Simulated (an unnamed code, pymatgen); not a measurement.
# Indexing a powder pattern

Radiation: neutrons of λ = 1.5402 Å. One phase. It contains Tl and Cs. Its calculated density is 3.60 g/cm³.

Calculated pattern (pymatgen): kinematic powder neutron diffraction, constant wavelength, bound coherent scattering lengths of natural elements, Lorentz factor 1/(sin² θ cos θ), nuclear scattering alone, isotropic B of 0.3 Å² (Tl) and 0.35 Å² (Cs). Listed are lines of intensity 0.1 or more between 10° and 45°.

```tsv
2θ (°)	d (Å)	I
14.893	5.9422	4.5
15.232	5.8105	1.1
18.124	4.8893	1.5
23.758	3.7411	100.0
25.741	3.4573	42.8
26.344	3.3795	1.5
29.868	2.9883	2.3
30.045	2.9711	1.1
30.742	2.9053	15.2
35.918	2.4976	0.8
36.723	2.4447	21.7
37.164	2.4167	1.5
39.831	2.2608	0.7
39.968	2.2533	0.7
40.514	2.2242	36.1
40.920	2.2031	0.6
41.243	2.1866	0.6
44.210	2.0465	61.5
```

Find the lattice, the cell and the symmetry.

The lines index on tetragonal axes, where 1/d² = (h² + k²)/a² + l²/c². Least squares over the listed lines gives 1/a² = 0.020916 and 1/c² = 0.007405 Å⁻².

| 2θ (°) | 1/d² obs | hkl | 1/d² calc |
| --- | --- | --- | --- |
| 14.893 | 0.02832 | 101 | 0.02832 |
| 15.232 | 0.02962 | 002 | 0.02962 |
| 18.124 | 0.04183 | 110 | 0.04183 |
| 23.758 | 0.07145 | 112 | 0.07145 |
| 25.741 | 0.08366 | 200 | 0.08366 |
| 26.344 | 0.08756 | 103 | 0.08756 |
| 29.868 | 0.11198 | 211 | 0.11198 |
| 30.045 | 0.11328 | 202 | 0.11328 |
| 30.742 | 0.11847 | 004 | 0.11847 |
| 35.918 | 0.16031 | 114 | 0.16031 |
| 36.723 | 0.16732 | 220 | 0.16733 |
| 37.164 | 0.17122 | 213 | 0.17122 |
| 39.831 | 0.19565 | 301 | 0.19565 |
| 39.968 | 0.19694 | 222 | 0.19694 |
| 40.514 | 0.20213 | 204 | 0.20214 |
| 40.920 | 0.20603 | 105 | 0.20603 |
| 41.243 | 0.20915 | 310 | 0.20916 |
| 44.210 | 0.23877 | 312 | 0.23878 |

Cell: a = 6.9145 Å, c = 11.6211 Å; volume 555.6 Å³.

All indices obey h+k+l=2n, so the lattice is body-centred (I). The space group sets no further condition on zones or rows. Absences alone leave I4, I-4, I4/m, I422, I4mm, I-4m2, I-42m and I4/mmm; intensities must choose among them.

The cell's mass is ρV/1.6605 = 1206 u, which 2 × Cs3Tl (603.10 u each) matches.

The structure behind the pattern is Cs₃Tl in I4/mmm (no. 139):

| site | atom | x | y | z |
| --- | --- | --- | --- | --- |
| 2a | Tl | 0 | 0 | 0 |
| 2b | Cs | 1/2 | 1/2 | 0 |
| 4d | Cs | 1/2 | 0 | 1/4 |

A made-up structure: cell and coordinates come from a PBE relaxation of a made-up starting structure.

Run times and hardware (Cs3Tl), all on 4 threads of Arm Neoverse V1, shared host:

| program | run | level | atoms | k-mesh | cutoff | wall time |
| --- | --- | --- | --- | --- | --- | --- |
| pymatgen | neutron powder pattern | – | – | – | – | 1.5 s |
| unnamed code | cell relaxation | PBE | 4 | 6×6×6 | 420 eV | 29 s |

[Logs are printed without paths, hosts, clocks, repeated set-up lines and the standing remarks that a program may print on its own settings, such as how far it seeks lower states.]

[A formula made up here can match a known compound.]
